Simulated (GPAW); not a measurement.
## N/Co(0001): work function by functional and basis

Aim: the work function of both faces of N/Co(0001), and its spread over functionals and bases.

Calculated with GPAW 26.7.0; GPAW, PAW setups; slab in vacuum, relaxation, in the first sound run; inputs show where later runs differ.

Report form: the programs' logs are mostly left out.

## 1. The structure

The cell holds 5 atoms: 4 Co and 1 N. Its edges and angles: a = 2.510 Å, b = 2.510 Å, c = 25.441 Å, α = 90.0°, β = 90.0°, γ = 60.0°. Vacuum lies along c.

## 2. Relaxing the atoms

Forces are removed first; all later runs use this geometry. The lowest 2 atoms are held at bulk positions and keep their forces.

run.py reads:

```python
import json
import numpy as np
from ase import Atoms
from ase.constraints import FixAtoms
from ase.optimize import BFGS
from gpaw import GPAW, PW

slab = Atoms(
    ['Co', 'Co', 'Co', 'Co', 'N'],
    positions=[
        [2.51000, 1.44915, 9.00000],
        [0.00000, 0.00000, 11.03561],
        [2.51000, 1.44915, 13.07122],
        [0.00000, 0.00000, 15.10683],
        [1.25500, 0.72457, 16.44132]],
    cell=[[2.51, 0.0, 0.0], [1.255, 2.17372, 0.0], [0.0, 0.0, 25.44132]],
    pbc=[True, True, False],
    magmoms=[1.7, 1.7, 1.7, 1.7, 0.0])

slab.calc = GPAW(mode=PW(500), xc='PBE', kpts={'size': (14, 14, 1), 'gamma': True},
                 occupations={'name': 'fermi-dirac', 'width': 0.1}, nbands='160%',
                 convergence={'density': 1e-05}, maxiter=200,
                 poissonsolver={'dipolelayer': 'xy'},
                 symmetry={'tolerance': 1e-3, 'extra_ids': [1, 1, 0, 0, 0]}, txt='slab.txt')
result = {}
slab.set_constraint(FixAtoms([0, 1]))
path = []
opt = BFGS(slab, maxstep=0.2)
opt.attach(lambda: path.append((slab.get_potential_energy(), slab.positions.tolist(), slab.get_forces().tolist())))
result['relaxed'] = bool(opt.run(fmax=0.03, steps=40))
result['path'] = path
energy = slab.get_potential_energy()
fermi = slab.calc.get_fermi_level()
v = slab.calc.get_electrostatic_potential().mean((0, 1)) - fermi
n = slab.calc.get_pseudo_density().mean((0, 1))
L = slab.cell[2, 2]
z = np.arange(len(v)) * L / len(v)
low, high = slab.positions[:, 2].min(), slab.positions[:, 2].max()
below, above = np.interp([low - 6.8, high + 6.8], z, v)
slopes = [np.interp(x, z, np.gradient(v, z)) for x in (low - 6.8, high + 6.8)]
eps = np.array([[slab.calc.get_eigenvalues(k, s) for k in range(len(slab.calc.get_ibz_k_points()))]
                for s in range(slab.calc.get_number_of_spins())]) - fermi
top, bottom = eps[eps < 0].max(), eps[eps > 0].min()
dipole = slab.get_dipole_moment()[2]
print(f'energy {energy:.4f} eV, Fermi level {fermi:.4f} eV, dipole {dipole:.5f} e A')
print(f'potential 6.8 A off the faces, from the Fermi level: lower {below:.4f} eV, upper {above:.4f} eV')
print(f'slope of the potential there: lower {slopes[0]:.5f}, upper {slopes[1]:.5f} eV/A')
print(f'nearest levels on the mesh: {top:.4f} and {bottom:.4f} eV')
print('magnetic moment', round(slab.get_magnetic_moment(), 3))
result.update(energy=energy, fermi=fermi, dipole=dipole, below=below, above=above, slopes=slopes, edges=[top, bottom],
              z=z.tolist(), v=v.tolist(), n=n.tolist(), positions=slab.positions.tolist(),
              forces=slab.get_forces(apply_constraint=False).tolist(), moments=slab.get_magnetic_moments().tolist())
json.dump(result, open('result.json', 'w'))
```

The run is started by

```
$ OMP_NUM_THREADS=1 OPENBLAS_NUM_THREADS=1 python run.py
```

It took 1.7 h on 1 thread of Arm Neoverse N1, shared host; peak memory 0.32 GiB.

The steps of the relaxation:

```tsv
step	energy less that of the first step (eV)	largest force (eV/Å)
1	0.0000	3.3139
2	-0.2350	2.1370
3	-0.4129	0.2948
4	-0.4156	0.0684
5	-0.4157	0.0529
6	-0.4161	0.0707
7	-0.4164	0.0777
8	-0.4166	0.1164
9	-0.4170	0.1287
10	-0.4189	0.1591
11	-0.4198	0.0978
12	-0.4205	0.0250
```

The atoms that moved most (Å):

```tsv
atom	dx	dy	dz	length
N5	0.000	0.000	-0.199	0.199
Co4	0.000	0.000	0.088	0.088
Co3	0.000	0.000	-0.046	0.046
```

The relaxed structure:

```
Co N
1.0
     2.51000    0.00000    0.00000
     1.25500    2.17372    0.00000
     0.00000    0.00000   25.44132
Co N
4 1
Direct
  0.66667 0.66667 0.35376
  0.00000 0.00000 0.43377
  0.66667 0.66667 0.51197
  0.00000 0.00000 0.59724
  0.33333 0.33333 0.63842
```

This step gave:

```yaml
dipole_along_the_normal: -0.05948 e·Å
levels_nearest_the_fermi_level_on_the_mesh: -0.008533, 0.01306 eV from the Fermi level
upper_work_function: 6.943 eV
lower_work_function: 4.969 eV
site_moments: 1.782, 1.729, 1.691, 0.4035, 0.006605 μB
sum_of_the_site_moments: 5.612 μB
```

The electrostatic potential energy of an electron (without an applied field's), less the Fermi level, planar mean oscillates, so the rows of the table below give means over windows of 2.07 Å about each position, cut where the curve ends. Its maxima inside the range that stand out by 2 % of the span (Å: eV): 10.0: -0.716, 12.1: -1.14, 14.1: 0.0167, 15.8: -11.3, 24.7: 6.94. Its minima: 9.0: -23.5, 11.0: -23.9, 13.0: -23.8, 15.2: -24.6, 16.2: -18.3.

The electrostatic potential energy of an electron (without an applied field's), less the Fermi level, planar mean by z; means over each step:

```tsv
z (Å)	electrostatic potential energy of an electron (without an applied field's), less the Fermi level, planar mean (eV)
1.03	5.06
3.10	4.97
5.17	4.96
7.24	3.48
9.31	-10.2
11.38	-10.5
13.45	-9.91
15.52	-15.4
17.59	5.24
19.66	6.94
21.73	6.94
23.80	6.94
```

Table of pseudo valence density, planar mean by z:

z (Å), pseudo valence density, planar mean (e/Å³) and a bar:
```
      5.0       0.00 
      5.5       0.00 
      6.0       0.00 
      6.5       0.00 
      7.0       0.01 
      7.5       0.04 #
      8.0       0.14 ##
      8.5       0.60 ##########
      9.0       1.73 #############################
      9.5       0.64 ###########
     10.0       0.30 #####
     10.5       0.58 ##########
     11.0       1.70 ############################
     11.5       0.68 ###########
     12.0       0.33 #####
     12.5       0.61 ##########
     13.0       1.79 ##############################
     13.5       0.67 ###########
     14.0       0.27 #####
     14.5       0.39 #######
     15.0       1.41 ########################
     15.5       1.26 #####################
     16.0       0.99 ################
     16.5       0.77 #############
     17.0       0.20 ###
     17.5       0.03 #
     18.0       0.00 
     18.5       0.00 
     19.0       0.00
```

Site moment by atom:

```tsv
atom	site moment (μB)
Co1	1.78
Co2	1.73
Co3	1.69
Co4	0.40
N5	0.01
```

The relaxation lowered the energy of the cell by 0.421 eV (energies extrapolated to zero smearing; the optimiser's log prints free energies). The largest force left on a free atom is 0.025 eV/Å.

## 3. Plane waves, PBE

The work function is the vacuum plateau of the electrostatic potential less the Fermi level; a dipole layer lets the two faces have plateaus of their own.

This step: GPAW, PAW setups; slab in vacuum (GPAW 26.7.0).

run.py, as its differences from that of step 2:

```diff
@@ -3,4 +3,2 @@
 from ase import Atoms
-from ase.constraints import FixAtoms
-from ase.optimize import BFGS
 from gpaw import GPAW, PW
@@ -12,5 +10,5 @@
         [0.00000, 0.00000, 11.03561],
-        [2.51000, 1.44915, 13.07122],
-        [0.00000, 0.00000, 15.10683],
-        [1.25500, 0.72457, 16.44132]],
+        [2.51000, 1.44915, 13.02508],
+        [-0.00000, 0.00000, 15.19450],
+        [1.25500, 0.72457, 16.24234]],
     cell=[[2.51, 0.0, 0.0], [1.255, 2.17372, 0.0], [0.0, 0.0, 25.44132]],
@@ -23,10 +21,4 @@
                  poissonsolver={'dipolelayer': 'xy'},
-                 symmetry={'tolerance': 1e-3, 'extra_ids': [1, 1, 0, 0, 0]}, txt='slab.txt')
+                 symmetry={'tolerance': 1e-3}, txt='slab.txt')
 result = {}
-slab.set_constraint(FixAtoms([0, 1]))
-path = []
-opt = BFGS(slab, maxstep=0.2)
-opt.attach(lambda: path.append((slab.get_potential_energy(), slab.positions.tolist(), slab.get_forces().tolist())))
-result['relaxed'] = bool(opt.run(fmax=0.03, steps=40))
-result['path'] = path
 energy = slab.get_potential_energy()
```

Elapsed: 11 min, on 1 thread; peak memory 0.32 GiB.

Numbers from this step:

* dipole along the normal: -0.05949 e·Å
* levels nearest the Fermi level on the mesh: -0.008564, 0.01302 eV from the Fermi level

Electrostatic potential energy of an electron (without an applied field's), less the Fermi level, planar mean against z:

```tsv
z (Å)	electrostatic potential energy of an electron (without an applied field's), less the Fermi level, planar mean (eV)
0.0	5.96
0.5	4.97
1.0	4.97
1.5	4.97
2.0	4.97
2.5	4.97
3.0	4.97
3.5	4.97
4.0	4.97
4.5	4.97
5.0	4.97
5.5	4.96
6.0	4.94
6.5	4.88
7.0	4.66
7.5	3.87
8.0	1.14
8.5	-8.75
9.0	-23.5
9.5	-8.79
10.0	-0.730
10.5	-7.83
11.0	-23.6
11.5	-10.2
12.0	-1.20
12.5	-8.13
13.0	-23.7
13.5	-9.73
14.0	-0.236
14.5	-3.96
15.0	-21.0
15.5	-18.0
16.0	-13.9
16.5	-8.22
17.0	4.38
17.5	6.53
18.0	6.87
18.5	6.93
19.0	6.94
19.5	6.94
20.0	6.94
20.5	6.94
21.0	6.94
21.5	6.94
22.0	6.94
22.5	6.94
23.0	6.94
23.5	6.94
24.0	6.94
24.5	6.94
25.0	6.92
```

The pseudo valence density, planar mean oscillates, so the rows of the table below give means over windows of 2.07 Å about each position, cut where the curve ends. Its maxima inside the range that stand out by 2 % of the span (Å: e/Å³): 9.0: 1.78, 11.1: 1.73, 13.0: 1.80, 15.3: 1.80, 16.0: 0.989. Its minima: 10.0: 0.300, 12.1: 0.319, 14.1: 0.256, 15.8: 0.952.

Pseudo valence density, planar mean against z; means over each step:

z (Å), pseudo valence density, planar mean (e/Å³) and a bar:
```
     3.10       0.00 
     5.17       0.00 
     7.24       0.06 ##
     9.31       0.80 ######################
    11.38       0.81 #######################
    13.45       0.78 ######################
    15.52       1.06 ##############################
    17.59       0.12 ###
    19.66       0.00
```

Force by atom:

```tsv
atom	x (eV/Å)	y (eV/Å)	z (eV/Å)	size
Co1	0.000	0.000	0.311	0.311
Co2	0.000	0.000	-0.359	0.359
Co3	0.000	0.000	0.001	0.001
Co4	0.000	0.000	0.026	0.026
N5	0.000	0.000	-0.019	0.019
```

The potential is flat to 7.9e-4 eV/Å where it is read, so the vacuum is wide enough.

## 4. Self-consistent run: xc = "LDA"

The same geometry under LDA, to see how far the functional moves the levels against the vacuum.

run.py, as its differences from that of step 3:

```diff
@@ -17,3 +17,3 @@
 
-slab.calc = GPAW(mode=PW(500), xc='PBE', kpts={'size': (14, 14, 1), 'gamma': True},
+slab.calc = GPAW(mode=PW(500), xc='LDA', kpts={'size': (14, 14, 1), 'gamma': True},
                  occupations={'name': 'fermi-dirac', 'width': 0.1}, nbands='160%',
```

Wall time 10 min (1 thread); peak memory 0.31 GiB.

This step gave:

```yaml
dipole_along_the_normal: -0.05831 e·Å
levels_nearest_the_fermi_level_on_the_mesh: -0.002029, 0.009658 eV from the Fermi level
upper_work_function: 7.270 eV
lower_work_function: 5.334 eV
site_moments: 1.712, 1.660, 1.585, 0.3532, 0.006924 μB
sum_of_the_site_moments: 5.317 μB
```

The electrostatic potential energy of an electron (without an applied field's), less the Fermi level, planar mean oscillates, so the rows of the table below give means over windows of 2.07 Å about each position, cut where the curve ends. Its maxima inside the range that stand out by 2 % of the span (Å: eV): 10.0: -0.225, 12.1: -0.626, 14.1: 0.476, 15.8: -11.0, 24.7: 7.27. Its minima: 9.0: -23.1, 11.0: -23.4, 13.0: -23.3, 15.2: -24.2, 16.2: -18.0.

Electrostatic potential energy of an electron (without an applied field's), less the Fermi level, planar mean against z; means over each step:

```tsv
z (Å)	electrostatic potential energy of an electron (without an applied field's), less the Fermi level, planar mean (eV)
1.03	5.42
3.10	5.33
5.17	5.33
7.24	3.87
9.31	-9.72
11.38	-10.0
13.45	-9.43
15.52	-15.0
17.59	5.55
19.66	7.27
21.73	7.27
23.80	7.27
```

Table of pseudo valence density, planar mean by z:

```tsv
z (Å)	pseudo valence density, planar mean (e/Å³)
5.0	6.2e-5
5.5	2.3e-4
6.0	8.3e-4
6.5	0.00308
7.0	0.0109
7.5	0.0383
8.0	0.142
8.5	0.597
9.0	1.73
9.5	0.643
10.0	0.301
10.5	0.580
11.0	1.69
11.5	0.679
12.0	0.327
12.5	0.613
13.0	1.79
13.5	0.676
14.0	0.270
14.5	0.392
15.0	1.41
15.5	1.26
16.0	0.986
16.5	0.768
17.0	0.198
17.5	0.0315
18.0	0.00496
18.5	7.5e-4
19.0	1.3e-4
```

Site moment by atom:

```tsv
atom	site moment (μB)
Co1	1.71
Co2	1.66
Co3	1.58
Co4	0.35
N5	0.01
```

Force by atom:

```tsv
atom	x (eV/Å)	y (eV/Å)	z (eV/Å)	size
Co1	0.00	0.00	0.92	0.92
Co2	0.00	0.00	-0.31	0.31
Co3	0.00	0.00	-0.19	0.19
Co4	0.00	0.00	0.69	0.69
N5	0.00	0.00	-1.15	1.15
```

The upper face's work function is 7.270 eV, against 6.943 eV in the first plane-wave PBE run at this geometry.

## 5. Self-consistent run: xc = "revPBE"

The same geometry under revPBE, to see how far the functional moves the levels against the vacuum.

run.py, as its differences from that of step 4:

```diff
@@ -17,3 +17,3 @@
 
-slab.calc = GPAW(mode=PW(500), xc='LDA', kpts={'size': (14, 14, 1), 'gamma': True},
+slab.calc = GPAW(mode=PW(500), xc='revPBE', kpts={'size': (14, 14, 1), 'gamma': True},
                  occupations={'name': 'fermi-dirac', 'width': 0.1}, nbands='160%',
```

Elapsed: 9.9 min, on 1 thread; peak memory 0.32 GiB.

This step gave:

```
dipole along the normal                    : -0.05994 e·Å
levels nearest the Fermi level on the mesh : -0.004623, 0.01671 eV from the Fermi level
upper work function                        : 6.813 eV
lower work function                        : 4.824 eV
site moments                               : 1.798, 1.743, 1.713, 0.4098, 0.005354 μB
sum of the site moments                    : 5.669 μB
```

The upper face's work function is 6.813 eV, against 6.943 eV in the first plane-wave PBE run at this geometry.

## 6. OptPBE vdW: xc = "optPBE-vdW"

The same geometry under optPBE-vdW, to see how far the functional moves the levels against the vacuum (the van der Waals functionals take revPBE setups).

run.py, as its differences from that of step 5:

```diff
@@ -17,3 +17,3 @@
 
-slab.calc = GPAW(mode=PW(500), xc='revPBE', kpts={'size': (14, 14, 1), 'gamma': True},
+slab.calc = GPAW(mode=PW(500), xc='optPBE-vdW', kpts={'size': (14, 14, 1), 'gamma': True},
                  occupations={'name': 'fermi-dirac', 'width': 0.1}, nbands='160%',
```

It took 11 min on 1 thread; peak memory 0.46 GiB.

Numbers from this step:

- dipole along the normal: -0.06266 e·Å
- levels nearest the Fermi level on the mesh: -0.006594, 0.01133 eV from the Fermi level
- upper work function: 7.228 eV
- lower work function: 5.149 eV
- site moments: 1.743, 1.696, 1.641, 0.3830, 0.007620 μB
- sum of the site moments: 5.470 μB

The electrostatic potential energy of an electron (without an applied field's), less the Fermi level, planar mean oscillates, so the rows of the table below give means over windows of 2.07 Å about each position, cut where the curve ends. Its maxima inside the range that stand out by 2 % of the span (Å: eV): 10.0: -0.759, 12.1: -1.17, 14.1: -0.0203, 15.8: -11.2, 24.7: 7.23. Its minima: 9.0: -23.3, 11.0: -23.7, 13.0: -23.6, 15.2: -24.5, 16.2: -18.2.

Electrostatic potential energy of an electron (without an applied field's), less the Fermi level, planar mean against z; means over each step:

```tsv
z (Å)	electrostatic potential energy of an electron (without an applied field's), less the Fermi level, planar mean (eV)
1.03	5.24
3.10	5.15
5.17	5.14
7.24	3.59
9.31	-10.1
11.38	-10.4
13.45	-9.83
15.52	-15.3
17.59	5.48
19.66	7.22
21.73	7.23
23.80	7.23
```

The upper face's work function is 7.228 eV, against 6.943 eV in the first plane-wave PBE run at this geometry.

## 7. Self-consistent run: xc = "vdW-DF2"

The same geometry under vdW-DF2, to see how far the functional moves the levels against the vacuum (the van der Waals functionals take revPBE setups).

run.py, as its differences from that of step 6:

```diff
@@ -17,3 +17,3 @@
 
-slab.calc = GPAW(mode=PW(500), xc='optPBE-vdW', kpts={'size': (14, 14, 1), 'gamma': True},
+slab.calc = GPAW(mode=PW(500), xc='vdW-DF2', kpts={'size': (14, 14, 1), 'gamma': True},
                  occupations={'name': 'fermi-dirac', 'width': 0.1}, nbands='160%',
```

The job ended after 19 min (1 thread; peak memory 0.47 GiB).

Numbers from this step:

```yaml
dipole_along_the_normal: -0.06477 e·Å
levels_nearest_the_fermi_level_on_the_mesh: -0.006655, 0.001027 eV from the Fermi level
upper_work_function: 7.471 eV
lower_work_function: 5.322 eV
site_moments: 1.692, 1.653, 1.553, 0.3815, 0.01398 μB
sum_of_the_site_moments: 5.293 μB
```

The electrostatic potential energy of an electron (without an applied field's), less the Fermi level, planar mean oscillates, so the rows of the table below give means over windows of 2.07 Å about each position, cut where the curve ends. Its maxima inside the range that stand out by 2 % of the span (Å: eV): 10.0: -0.899, 12.1: -1.33, 14.1: -0.196, 15.8: -11.2, 24.7: 7.47. Its minima: 9.0: -23.3, 11.0: -23.7, 13.0: -23.6, 15.2: -24.6, 16.2: -18.1.

The electrostatic potential energy of an electron (without an applied field's), less the Fermi level, planar mean by z; means over each step:

```tsv
z (Å)	electrostatic potential energy of an electron (without an applied field's), less the Fermi level, planar mean (eV)
1.03	5.42
3.10	5.32
5.17	5.31
7.24	3.71
9.31	-10.1
11.38	-10.5
13.45	-9.93
15.52	-15.3
17.59	5.68
19.66	7.47
21.73	7.47
23.80	7.47
```

The upper face's work function is 7.471 eV, against 6.943 eV in the first plane-wave PBE run at this geometry.

## 8. Self-consistent run: xc = "RPBE"

The same geometry under RPBE, to see how far the functional moves the levels against the vacuum.

run.py, as its differences from that of step 7:

```diff
@@ -17,3 +17,3 @@
 
-slab.calc = GPAW(mode=PW(500), xc='vdW-DF2', kpts={'size': (14, 14, 1), 'gamma': True},
+slab.calc = GPAW(mode=PW(500), xc='RPBE', kpts={'size': (14, 14, 1), 'gamma': True},
                  occupations={'name': 'fermi-dirac', 'width': 0.1}, nbands='160%',
```

It took 12 min on 1 thread; peak memory 0.32 GiB.

Numbers from this step:

| Item | Value |
| --- | --- |
| dipole along the normal | -0.06053 e·Å |
| levels nearest the Fermi level on the mesh | -0.001298, 0.01806 eV from the Fermi level |
| upper work function | 6.809 eV |
| lower work function | 4.800 eV |
| site moments | 1.804, 1.749, 1.720, 0.4134, 0.005192 μB |
| sum of the site moments | 5.692 μB |

The upper face's work function is 6.809 eV, against 6.943 eV in the first plane-wave PBE run at this geometry.

## 9. Real-space grid: mode = "fd"

A real-space grid is a second complete basis, so it checks the plane-wave result.

run.py, as its differences from that of step 8:

```diff
@@ -3,3 +3,3 @@
 from ase import Atoms
-from gpaw import GPAW, PW
+from gpaw import GPAW
 
@@ -17,3 +17,3 @@
 
-slab.calc = GPAW(mode=PW(500), xc='RPBE', kpts={'size': (14, 14, 1), 'gamma': True},
+slab.calc = GPAW(mode='fd', h=0.18, xc='PBE', kpts={'size': (14, 14, 1), 'gamma': True},
                  occupations={'name': 'fermi-dirac', 'width': 0.1}, nbands='160%',
```

It took 27 min on 1 thread; peak memory 0.88 GiB.

Numbers from this step:

| Item | Value |
| --- | --- |
| dipole along the normal | -0.06112 e·Å |
| levels nearest the Fermi level on the mesh | -0.01110, 0.01679 eV from the Fermi level |
| upper work function | 6.999 eV |
| lower work function | 4.966 eV |
| site moments | 1.786, 1.732, 1.697, 0.4006, 0.007205 μB |
| sum of the site moments | 5.622 μB |

The upper face's work function is 6.999 eV, against 6.943 eV in the first plane-wave PBE run at this geometry.

(Part 1 of 2 ends here.)

[Logs are printed without paths, hosts, clocks, repeated set-up lines and the standing remarks that a program may print on its own settings, such as how far it seeks lower states.]

[Hosts, paths, dates, database ids (printed as entryN), source tags and the programs' standing remarks are cut or masked in the printed files.]
